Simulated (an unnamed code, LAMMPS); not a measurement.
# A ladder of settings on liquid (Rb,Cs)F at 1080 K (72 atoms), part 2 of 3

One fixed geometry of liquid (Rb,Cs)F at 1080 K (72 atoms) is solved on a ladder of settings.

unnamed code; Kohn-Sham DFT, PBE, PAW (set soft_2), plane waves.

The cell: 18 Rb, 18 Cs and 36 F. The network of bonds at the start is that of the classical potential that made the cell. The ion parameters were fitted for water, not for melts. Sampling is at Γ alone, for a cell whose shortest periodic width is 14 Å. The levels lack spin–orbit coupling.

So far. Step 4 (Functional r2SCAN (500 eV)): Forces differ from the reference by 27 meV/Å r.m.s., 9.7 % of their size; the pressure by -0.67 GPa and the gap by +0.66 eV. It took 40 s and 10 cycles; the reference's time can't be set against it, since the two runs asked for unlike analyses.

## 5. Dispersion D3(BJ)+ATM

Semilocal functionals miss long-range dispersion, so a term for it is added. Such a term doesn't depend on the density, so the levels stay.

This step: Kohn-Sham DFT, PBE+D3(BJ) with three-body term, PAW (set soft_2), plane waves (unnamed code).

The input, input.yaml:

```yaml
crystal:
  lattice:
    - [13.6243, 0.0, 0.0]
    - [0.0, 13.6243, 0.0]
    - [0.0, 0.0, 13.6243]
  atoms:
    [... the 72 atom lines of step 3 ...]
kpoints:
  mp_grid: { grid: [1, 1, 1] }
hamiltonian:
  xc: pbe
  dispersion: d3bjatm
scf:
  occupations: { method: fixed }
output:
  forces: true
  stress: true
  populations: intrinsic
  dos:
    method: { smearing: { sigma: 0.15 } }
    de: 0.1
    projected: { site_lists: { Cs: [Cs], F: [F], Rb: [Rb] } }
  eigenvalues: true
```

On the command line:

```console
$ dft run input.yaml --threads 4 --pin off --max-ram 8192MiB --backend cpu --events-out ev --progress --plain --runs-dir out
```

Numbers of over 12 decimals in the logs are rounded to 6 here.

Output:

```text
[...]
Crystal: 72 atoms, lattice volume = 2528.964 Å³
Basis set: ecut = 420 eV, 49509 PW (Γ), exchange–correlation on 192×192×192 points (8 copies of the dense FFT grid, shifted against one another)
Bands: 360, of which v1, the nominal top of the filled ones, is band 288 counted from 1 (287 counted from 0)
Symmetry: 1 space group operations
[...]
k-points: 1
[...]
SCF iter   1: F=—  HF=-190069.680047 eV  |F-HF|=—  |Δ(HF+E_count)|=         —  Δρ=1.22e-3  dr2=7.24e-2  ethr=1.77e-3  ⟨swp⟩=5.0  Hψ=1286  notcnv=0  defer=70
[...]
SCF iter   8: F=—  HF=-190069.667180 eV  |F-HF|=—  |Δ(HF+E_count)|=   8.80e-7  Δρ=9.32e-6  dr2=1.62e-6  ethr=5.45e-10  ⟨swp⟩=2.0  Hψ=558  notcnv=0  defer=67
SCF iter   9: F=-190069.667179 eV  HF=-190069.667179 eV  |F-HF|=6.55e-9  |Δ(HF+E_count)|=   3.08e-7  Δρ=1.52e-6  dr2=8.15e-8  ethr=1.74e-11  ⟨swp⟩=17.0  Hψ=2851  notcnv=0
SCF 1 converged in 9 iterations: F = -190069.667179 eV  dr2 = 8.15e-8
[...]
SCF converged after 9 iterations
Free energy (F): -190069.667179 eV
[...]
Internal energy: -190069.667179 eV  (E = F + TS)
E sigma→0 (E₀):  -190069.667179 eV
Fermi energy:    1.219906 eV
[...]
Σ components = -190069.667179   (vs F -190069.667179, Δ=0.00e0)
--- Forces (eV/Å), atoms counted from 1 ---
  atom   1  Rb    -0.19019898     0.62348502     0.30665693
  atom   2  Rb     0.21777216     0.02703640     0.15113936
  atom   3  Rb    -0.00189825    -0.14219961     0.17842999
  atom   4  Rb    -0.25051185    -0.05480067     0.17672651
[...]
atom  72  F     -0.01775855     0.05775046     0.13519196
  max |Σ_I F_I| component: 7.67e-5 eV/Å
--- Stress (GPa, compression-positive) ---
       -0.742272       0.214376      -0.043300
        0.214376      -0.908454       0.219744
       -0.043300       0.219744      -1.014737
  P = ⅓ Tr σ = -0.8885 GPa (-8.885 kbar)
--- Band table (eV) ---
[...]
--- intrinsic populations: 72 sites ---
  site symbol       q [e]
     0     Rb      8.1362
     1     Rb      8.1216
     2     Rb      8.1208
[...]
71      F      7.8821
  spilling = 0.000000 (of n_electrons = 576.000000)
```

Wall time 15 s (4 threads of AMD EPYC 9R45, shared host); peak memory 2.9 GiB; 52 s of CPU time.

Forces differ from the reference by 3.3 meV/Å r.m.s., 1.2 % of their size; the pressure by -0.42 GPa.

## 6. Charge -1 (smearing 0.025 eV, spin polarised)

One electron is added with the atoms held, which probes the frontier levels; spin is allowed. Besides, the occupations change to fermi-dirac smearing of 0.025 eV.

This step: Kohn-Sham DFT, PBE, PAW (set soft_2), plane waves (unnamed code).

input.yaml, the sections that differ from step 5:

```yaml
total_charge: -1
hamiltonian:
  xc: pbe
scf:
  occupations: { method: fermi_dirac, width: 0.025 }
output:
  forces: true
  stress: true
  populations: true
  dos:
    method: { smearing: { sigma: 0.1 } }
    de: 0.1
    projected: { site_lists: { Cs: [Cs], F: [F], Rb: [Rb] } }
  eigenvalues: true
  write_density: true
  write_potential: true
  volumetric_format: npy
magnetization:
  spin_polarized: true
# crystal, kpoints: as in step 5
```

Output:

```text
[...]
Crystal: 72 atoms, lattice volume = 2528.964 Å³
Basis set: ecut = 420 eV, 49509 PW (Γ), exchange–correlation on 192×192×192 points (8 copies of the dense FFT grid, shifted against one another)
Bands: 361, of which v1, the nominal top of the filled ones, is band 289 counted from 1 (288 counted from 0)
Symmetry: 1 space group operations
[...]
k-points: 1
[...]
SCF iter   1: F=—  HF=-190205.541711 eV  |F-HF|=—  |Δ(HF+E_count)|=         —  Δρ=9.96e-2 (↑9.96e-2 ↓9.96e-2)  dr2=1.06e3  dr2_m=0.00e0  M=0.000 μB ∫|m|=0.000 μB  β_m=0.30  ethr=3.10e-3  ⟨swp⟩=8.0  Hψ=1881  notcnv=0  defer=22
[...]
spin=Collinear: Resta preconditioning applied to the charge; magnetization (m = ρ↑ − ρ↓) channel mixes plain (no charge-response kernel on spin).
SCF iter   2: F=—  HF=-190074.895813 eV  |F-HF|=—  |Δ(HF+E_count)|=    1.31e2  Δρ=2.39e-2 (↑2.39e-2 ↓2.39e-2)  dr2=5.33e1  dr2_m=0.00e0  M=0.000 μB ∫|m|=0.000 μB  β_m=0.29  ethr=3.10e-3  ⟨swp⟩=5.0  Hψ=1327  notcnv=0  defer=57
SCF iter   3: F=—  HF=-190064.716471 eV  |F-HF|=—  |Δ(HF+E_count)|=    1.02e1  Δρ=1.28e-2 (↑1.28e-2 ↓1.28e-2)  dr2=2.36e1  dr2_m=0.00e0  M=0.000 μB ∫|m|=0.000 μB  β_m=0.59  ethr=3.10e-3  ⟨swp⟩=3.0  Hψ=695  notcnv=0  defer=67
[...]
SCF iter  17: F=—  HF=-190058.197748 eV  |F-HF|=—  |Δ(HF+E_count)|=   5.69e-7  Δρ=5.76e-7 (↑5.76e-7 ↓5.76e-7)  dr2=1.33e-7  dr2_m=0.00e0  M=0.000 μB ∫|m|=0.000 μB  β_m=0.90  ethr=1.62e-10  ⟨swp⟩=3.0  Hψ=524  notcnv=0  defer=67
SCF iter  18: F=-190058.197748 eV  HF=-190058.197748 eV  |F-HF|=8.12e-9  |Δ(HF+E_count)|=   1.26e-7  Δρ=5.83e-7 (↑5.83e-7 ↓5.83e-7)  dr2=3.46e-8  dr2_m=0.00e0  M=0.000 μB ∫|m|=0.000 μB  ethr=1.73e-11  ⟨swp⟩=19.0  Hψ=3343  notcnv=0
SCF 1 converged in 18 iterations: F = -190058.197748 eV  dr2 = 3.46e-8
[...]
SCF converged after 18 iterations
Magnetization: 0.0000 μB (288.5000 up, 288.5000 down)
Absolute magnetization: 0.0000 μB (∫|ρ↑−ρ↓|)
[...]
Per-site moments (μB) at R_I (Å): [(0.0, 1.083784), (0.0, 1.173829), (0.0, 1.104596), (0.0, 1.103090), (0.0, 1.122597), (0.0, 1.124350), (0.0, 1.118798), (0.0, 1.111749), [...]
Free energy (F): -190058.197748 eV
[...]
Internal energy: -190058.163091 eV  (E = F + TS)
E sigma→0 (E₀):  -190058.180420 eV
Entropy (-TS):   -0.034657 eV (-0.481 meV/atom)
Fermi energy:    4.400261 eV
[...]
Σ components = -190058.197748   (vs F -190058.197748, Δ=0.00e0)
--- Forces (eV/Å), atoms counted from 1 ---
  atom   1  Rb    -0.17700373     0.60708918     0.29507931
  atom   2  Rb     0.21353435     0.04062281     0.10861704
  atom   3  Rb    -0.02114596    -0.15635752     0.17637611
  atom   4  Rb    -0.24623965    -0.04313330     0.15390486
[...]
atom  72  F     -0.00881189     0.06003246     0.13947379
  max |Σ_I F_I| component: 1.94e-5 eV/Å
--- Stress (GPa, compression-positive) ---
       -0.420919       0.216738      -0.040161
        0.216738      -0.607604       0.218934
       -0.040161       0.218934      -0.698507
  P = ⅓ Tr σ = -0.5757 GPa (-5.757 kbar)
--- Band table (eV) ---
[...]
--- Löwdin populations: 72 sites ---
  site symbol       q [e]    m [muB]
     0     Rb      8.1383     0.0000
     1     Rb      8.1560     0.0000
     2     Rb      8.1626     0.0000
[...]
71      F      7.7923     0.0000
  spilling = 0.006620 (of n_electrons = 577.000000)
```

Wall time 23 s (4 threads); peak memory 4.5 GiB.

The program notes that spin was on with no starting moments.

Keys that differ from the reference: magnetization.spin_polarized = true, scf.occupations.method = "fermi_dirac", scf.occupations.width = 0.025 and total_charge = -1.

Forces differ from the reference by 17 meV/Å r.m.s., 6.3 % of their size. The charged cell sits on a uniform background, and 2 levels, counted over both spins, are partly filled, with a moment of 0.00 μB; smearing, self-interaction or a start without moments can each leave the charge so.

The run gave:

```yaml
free_energy: -190058.1977 eV
free_energy_per_atom: -2639.6972 eV/atom
scf_cycles: 18
pressure: -0.5757 GPa
r_m_s_force_component: 0.2722 eV/Å
longest_force: 1.144 eV/Å
fermi_energy: 4.4 eV
levels_partly_filled_by_over_2_per_cent: 2
spilling_of_the_projection: 0.00662
```

Length of the force by element and coordination:

```csv
element,coordination,atoms,mean length of the force (eV/Å),spread,least,most
Cs,all,18,0.468,0.217,0.201,1.14
Cs,3,4,0.398,0.0739,0.303,0.497
Cs,4,12,0.457,0.152,0.246,0.729
Cs,5,2,0.672,0.472,0.201,1.14
F,all,36,0.365,0.185,0.0778,0.934
F,2,1,0.643,0,0.643,0.643
F,3,8,0.378,0.134,0.197,0.664
F,4,18,0.396,0.209,0.102,0.934
F,5,7,0.267,0.111,0.0778,0.425
F,6,2,0.244,0.114,0.130,0.358
Rb,all,18,0.471,0.256,0.132,1.01
Rb,3,4,0.413,0.119,0.237,0.526
Rb,4,7,0.439,0.233,0.132,0.727
Rb,5,7,0.537,0.314,0.184,1.01
```

Löwdin charges by element and coordination (they lack the spilled electrons, 0.053 e an atom on average):

```csv
element,coordination,atoms,mean charge (e),spread,least,most
Cs,all,18,0.904,0.0107,0.876,0.921
Cs,3,4,0.899,0.0094,0.883,0.906
Cs,4,12,0.904,0.0102,0.876,0.917
Cs,5,2,0.909,0.012,0.898,0.921
F,all,36,-0.796,0.0036,-0.804,-0.788
F,2,1,-0.792,0,-0.792,-0.792
F,3,8,-0.797,0.0032,-0.804,-0.793
F,4,18,-0.798,0.0035,-0.804,-0.792
F,5,7,-0.794,0.0028,-0.797,-0.788
F,6,2,-0.795,5.0e-4,-0.795,-0.794
Rb,all,18,0.846,0.0085,0.83,0.862
Rb,3,4,0.841,0.007,0.833,0.852
Rb,4,7,0.845,0.0072,0.837,0.860
Rb,5,7,0.849,0.0092,0.83,0.862
```

States in the cell by windows of 1 eV, zero at the Fermi level; the larger projections on atomic orbitals stand beside the total:

```csv
from (eV),to (eV),total up,total down,F p,Cs p,Cs s,Rb p
-14,-13,8.1,8.1,0.1,0.1,0.0,15.8
-13,-12,40.8,40.8,0.7,0.5,0.2,79.9
-12,-11,5.1,5.1,0.1,0.0,0.0,10.0
-11,-10,15.5,15.5,0.6,29.7,0.1,0.2
-10,-9,37.2,37.2,2.3,70.8,0.3,0.5
-9,-8,1.4,1.4,0.1,2.6,0.0,0.0
-8,-6,0.0,0.0,0.0,0.0,0.0,0.0
-6,-5,5.6,5.6,10.6,0.1,0.1,0.1
-5,-4,78.9,78.9,150.5,2.1,0.9,0.7
-4,-3,23.5,23.5,44.9,0.9,0.2,0.1
-3,-1,0.0,0.0,0.0,0.0,0.0,0.0
-1,0,0.4,0.4,0.0,0.0,0.3,0.0
0,1,3.2,3.2,0.2,0.1,2.3,0.0
1,2,11.1,11.1,0.7,0.3,7.7,0.1
2,3,24.6,24.6,0.9,0.2,8.7,0.1
```

Between -26 and -14 eV lie 108 more states.

The stored curve holds about 541 of the 577 electrons; the rest, give or take the few that broadening carries across the Fermi level, lie in deeper levels below its range.

The levels nearest the highest filled one (over half full), pooled over k-points and spins:

```csv
level less the highest filled one (eV),occupation
-0.101,1
-0.101,1
-0.0038,1
-0.0038,1
0,1
0,1
3.19,0.5
3.19,0.5
3.94,0
3.94,0
4.10,0
4.10,0
```

Valence density in the ab plane at fractional z = 0.000, with atoms of Rb and Cs and F within 0.2 Å of it. It is the smooth field of the valence electrons, not physical close to the nuclei.

Values in units of 1e0 e/Å³, 13 rows by 16 columns, each cell a mean:
```
0.8 0.7 0.8 0.1 0.0 0.0 0.0 0.0 0.0 0.0 0.0 0.0 0.0 0.8 2.4 0.3
0.4 0.7 0.4 0.0 0.0 0.0 0.1 0.5 0.6 0.2 0.0 0.0 0.0 0.1 0.3 0.1
0.5 0.3 0.0 0.0 0.0 0.0 0.2 0.9 0.7 0.5 0.0 0.0 0.0 0.0 0.0 0.1
6.1 1.9 0.1 0.1 0.0 0.0 0.1 0.4 0.5 0.1 0.4 2.8 0.4 0.0 0.0 0.3
0.3 0.2 0.4 0.8 0.6 0.2 0.7 0.3 0.0 0.0 0.6 5.0 0.7 0.2 0.6 0.4
0.1 0.0 0.5 0.9 0.8 0.1 0.2 0.1 0.0 0.0 0.0 0.1 0.1 0.6 1.0 0.8
0.0 0.0 0.1 0.2 0.1 0.0 0.0 0.0 0.0 0.3 0.6 0.1 0.0 0.2 0.5 0.2
0.0 0.0 0.0 0.0 0.0 0.0 0.1 0.2 0.1 0.8 1.6 0.4 0.0 0.2 2.9 1.1
0.0 0.0 0.0 0.0 0.0 0.0 0.9 1.8 0.1 0.1 0.2 0.1 0.0 0.2 4.1 1.4
0.0 0.1 0.1 0.1 0.0 0.0 0.2 0.3 0.2 0.1 0.1 0.1 0.0 0.1 0.1 0.0
0.0 0.0 0.1 0.0 0.0 0.0 0.0 0.3 0.8 0.8 0.2 0.0 0.1 1.0 1.3 0.3
0.0 0.0 0.0 0.0 0.1 0.1 0.2 0.3 0.8 0.8 0.2 0.0 0.1 1.2 1.5 0.3
0.2 0.4 0.2 0.0 0.0 0.0 0.1 0.0 0.1 0.1 0.0 0.0 0.0 0.1 0.3 0.1
```
Columns run along a (13.6 Å), rows up along b (13.6 Å). Atoms in or near the plane, at fractional coordinates: Rb at (0.88, 0.14), Cs at (0.51, 0.81), Cs at (0.55, 0.15), Cs at (0.09, 0.94), F at (0.91, 0.37), F at (0.04, 0.73), F at (0.71, 0.68).

Electrostatic potential energy in the ab plane at fractional z = 0.000, with atoms of Rb and Cs and F within 0.2 Å of it. With pseudopotentials it is smooth inside the atoms' cores, unlike the true potential.

Values in eV, 13 rows by 16 columns, each cell a mean:
```
-15 -20 -15   3   6   6   6   5   4   5   6   7   8   2 -16   5
 -5 -15  -6   5   6   6   3  -8 -12   0   5   5   6   7   6   6
  3   5   6   6   6   6   0 -20 -21  -9   5   6   6   6   7   8
-25  -6   6   3   4   6   5  -5  -9   2   5  -9   5   6   6   6
  4   6  -5 -18 -12   4   3   6   6   6   4 -17   3   0 -11  -3
  3   4  -9 -21 -16   3   6   6   5   5   6   6   5 -11 -21 -16
  5   6   4   0   2   5   6   6   4  -2  -9   1   4   1  -6   0
  8   8   7   7   6   7   8   8   5 -13 -26  -4   5   7  -9   1
  8   8   8   7   6   7   0 -10   7   2   0   5   7   7 -13  -1
  8   8   8   7   5   6   8   6   3   2   6   8   7   5   5   6
  6   8   8   6   4   5   6  -1 -19 -18   0   6   4 -15 -21  -1
  5   6   6   5   3   5   6  -1 -17 -17   1   6   3 -19 -24  -3
  0  -6   0   4   5   6   7   6   3   3   6   7   7   5   4   5
```
Columns run along a (13.6 Å; values clipped at the 3rd and 97th percentile), rows up along b (13.6 Å). Atoms in or near the plane, at fractional coordinates: Rb at (0.88, 0.14), Cs at (0.51, 0.81), Cs at (0.55, 0.15), Cs at (0.09, 0.94), F at (0.91, 0.37), F at (0.04, 0.73), F at (0.71, 0.68).

## 7. Functional revPBE

This functional strengthens the gradient correction of exchange, which tends to weaken binding against PBE.

This step: Kohn-Sham DFT, revPBE, PAW (set soft_2), plane waves (unnamed code).

input.yaml, the sections that differ from step 6:

```yaml
hamiltonian:
  xc: revpbe
scf:
  occupations: { method: fixed }
output:
  forces: true
  stress: true
  populations: intrinsic
  dos:
    method: { smearing: { sigma: 0.15 } }
    de: 0.1
    projected: { site_lists: { Cs: [Cs], F: [F], Rb: [Rb] } }
  eigenvalues: true
# crystal, kpoints: as in step 6
# total_charge: removed
# magnetization: removed
```

Output:

```text
[...]
Crystal: 72 atoms, lattice volume = 2528.964 Å³
Basis set: ecut = 420 eV, 49509 PW (Γ), exchange–correlation on 192×192×192 points (8 copies of the dense FFT grid, shifted against one another)
Bands: 360, of which v1, the nominal top of the filled ones, is band 288 counted from 1 (287 counted from 0)
Symmetry: 1 space group operations
[...]
k-points: 1
[...]
SCF iter   1: F=—  HF=-190328.423715 eV  |F-HF|=—  |Δ(HF+E_count)|=         —  Δρ=2.75e-3  dr2=2.31e-1  ethr=1.77e-3  ⟨swp⟩=5.0  Hψ=1291  notcnv=0  defer=70
[...]
SCF iter   9: F=—  HF=-190328.390026 eV  |F-HF|=—  |Δ(HF+E_count)|=   3.11e-7  Δρ=1.80e-6  dr2=1.07e-7  ethr=3.22e-10  ⟨swp⟩=2.0  Hψ=561  notcnv=0  defer=70
SCF iter  10: F=-190328.390026 eV  HF=-190328.390026 eV  |F-HF|=2.02e-8  |Δ(HF+E_count)|=   3.93e-9  Δρ=1.04e-6  dr2=2.13e-8  ethr=1.74e-11  ⟨swp⟩=19.0  Hψ=2449  notcnv=0
SCF 1 converged in 10 iterations: F = -190328.390026 eV  dr2 = 2.13e-8
[...]
SCF converged after 10 iterations
Free energy (F): -190328.390026 eV
[...]
Internal energy: -190328.390026 eV  (E = F + TS)
E sigma→0 (E₀):  -190328.390026 eV
Fermi energy:    1.397685 eV
[...]
Σ components = -190328.390026   (vs F -190328.390026, Δ=0.00e0)
--- Forces (eV/Å), atoms counted from 1 ---
  atom   1  Rb    -0.24508594     0.68303496     0.33631844
  atom   2  Rb     0.22499520     0.09561022     0.15161080
  atom   3  Rb    -0.04500144    -0.16020602     0.16502856
  atom   4  Rb    -0.24909236    -0.04372221     0.16061404
[...]
atom  72  F     -0.04155139     0.06945182     0.13562297
  max |Σ_I F_I| component: 2.83e-5 eV/Å
--- Stress (GPa, compression-positive) ---
        0.673702       0.235789      -0.041615
        0.235789       0.531566       0.222034
       -0.041615       0.222034       0.347280
  P = ⅓ Tr σ = 0.5175 GPa (5.175 kbar)
--- Band table (eV) ---
[...]
--- intrinsic populations: 72 sites ---
  site symbol       q [e]
     0     Rb      8.1312
     1     Rb      8.1168
     2     Rb      8.1153
[...]
71      F      7.8869
  spilling = 0.000000 (of n_electrons = 576.000000)
```

Elapsed: 13 s, on 4 threads; peak memory 2.9 GiB.

Forces differ from the reference by 42 meV/Å r.m.s., 15 % of their size; the pressure by +0.98 GPa and the gap by +0.18 eV.

## 8. Cost against change

Differences are against the plane-wave reference (Kohn-Sham DFT, PBE, PAW (set soft_2), plane waves), whose r.m.s. force component is 0.278 eV/Å. Times are for 4 threads of AMD EPYC 9R45, shared host. The reference's time includes ELF and grids, which some other runs skip.

```csv
run,"Δ force, r.m.s. (meV/Å)",share of r.m.s. force (%),Δ pressure (GPa),Δ gap (eV),cycles,time,host memory (GiB)
reference,-,-,-,-,9,20 s,2.9
functional r2SCAN (500 eV),26.9,9.67,-0.668,0.66,10,40 s,6.1
dispersion D3(BJ)+ATM,3.26,1.17,-0.422,0,9,15 s,2.9
"charge -1 (smearing 0.025 eV, spin polarised)",17.4,6.28,-,-,18,23 s,4.5
functional revPBE,41.9,15.1,0.984,0.177,10,13 s,2.9
```

(Part 2 of 3 ends here.)

[Logs are printed without paths, hosts, clocks, repeated set-up lines and the standing remarks that a program may print on its own settings, such as how far it seeks lower states.]

[Hosts, paths, dates, database ids (printed as entryN), source tags and the programs' standing remarks are cut or masked in the printed files.]
